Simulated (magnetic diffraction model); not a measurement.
## Solving a magnetic structure from powder neutron data: NaTi2ClF6

Space group Cmmm (no. 65), a = 6.3490 Å, b = 10.6830 Å, c = 4.0190 Å.

| site | atom | x | y | z |
| --- | --- | --- | --- | --- |
| 4j | Ti | 1/2 | 0.8087 | 1/2 |
| 2c | Cl | 1/2 | 0 | 1/2 |
| 2a | Na | 0 | 0 | 0 |
| 8q | F | 0.8159 | 0.8601 | 1/2 |
| 4i | F | 1/2 | 0.7952 | 0 |

This is a made-up structure (elements placed in a structure type, unrelaxed), so the numbers test the method and describe no known phase.

Only Ti is taken to order (form factors of Ti3+); orders and moment sizes are assumed, and not adapted to the symmetry. Radiation: neutrons of λ = 2.0775 Å, 3° to 65°; isotropic B of 0.24 Å² (Ti), 0.21 Å² (Cl), 0.34 Å² (Na) and 0.32 Å² (F). Simulated constant-wavelength pattern: nuclear and magnetic terms add, the magnetic one as |2.695 fm × Σ f S⊥ exp(2πi Q·r) exp(−B s²)|², summed over all Q at one angle with the factor 1/(sin²θ cos θ). For collinear order S is the moment m, which repeats by lattice and centring translations R with the sign exp(−2πi k·R). Free-ion form factors, Sears's scattering lengths of 1992, no absorption; a label names one of the reflections at its angle. The strongest nuclear line in the range is 100, and lines under 0.2 are left out.

Above the ordering temperature:

```
2θ (°)    index      I
 22.43  (0 2 0)    1.8
 29.96  (0 0 1)    5.3
 37.44  (1 1 1)    0.4
 37.74  (0 2 1)   17.2
 39.08  (1 3 0)    8.1
 44.75  (2 2 0)    6.4
 45.78  (0 4 0)    0.3
 49.29  (2 0 1)   30.1
 50.01  (1 3 1)  100.0
 54.79  (2 2 1)   36.7
 55.68  (0 4 1)   13.6
 60.05  (3 1 0)   11.9
 61.10  (2 4 0)   27.9
 61.72  (1 5 0)    4.9
 62.25  (0 0 2)   22.0
```

Below it (cell unchanged):

```
2θ (°)      I
 14.85    2.0
 22.43    1.8
 26.60    0.2
 27.00    0.7
 29.96    5.3
 37.44    0.4
 37.74   17.2
 39.08    8.1
 42.02    0.5
 44.75    6.4
 45.78    0.3
 49.29   30.1
 50.01  100.0
 54.79   36.7
 55.68   13.6
 60.05   11.9
 61.10   27.9
 61.72    4.9
 62.25   22.0
```

**Question.** Find the propagation vector, then choose among these models:
A. collinear moments along [100], 0.75 μB on Ti; signs + at (1/2, 0.8087, 1/2), + at (1/2, 0.1913, 1/2)
B. collinear moments along [101], 0.75 μB on Ti; signs + at (1/2, 0.8087, 1/2), − at (1/2, 0.1913, 1/2)
C. collinear moments along [100], 0.75 μB on Ti; signs + at (1/2, 0.8087, 1/2), − at (1/2, 0.1913, 1/2)
D. collinear moments along [101], 0.75 μB on Ti; signs + at (1/2, 0.8087, 1/2), + at (1/2, 0.1913, 1/2)

The new lines index as (0 0 1/2) at 14.85°, (0 2 1/2) at 27.00° and (1 3 1/2) at 42.02°, that is as H ± k with k = (0 0 3/2). Half indices mean that the moments reverse under translations with k·R a half-integer, and the magnetic cell has twice the primitive volume.

Magnetic intensity, observed (below minus above) and for each model:

| 2θ (°) | index | observed | A | B | C | D |
| --- | --- | --- | --- | --- | --- | --- |
| 14.85 | (0 0 1/2) | 2.0 | 2.9 | <0.2 | <0.2 | 2.0 |
| 26.60 | (1 1 1/2) | 0.2 | <0.2 | 1.4 | 1.2 | 0.2 |
| 27.00 | (0 2 1/2) | 0.7 | 0.8 | 0.6 | 0.6 | 0.7 |

Model D matches.

The structure used: k = (0 0 3/2), collinear moments along [101], 0.75 μB on Ti; signs + at (1/2, 0.8087, 1/2), + at (1/2, 0.1913, 1/2).

[Logs are printed without paths, hosts, clocks, repeated set-up lines and the standing remarks that a program may print on its own settings, such as how far it seeks lower states.]
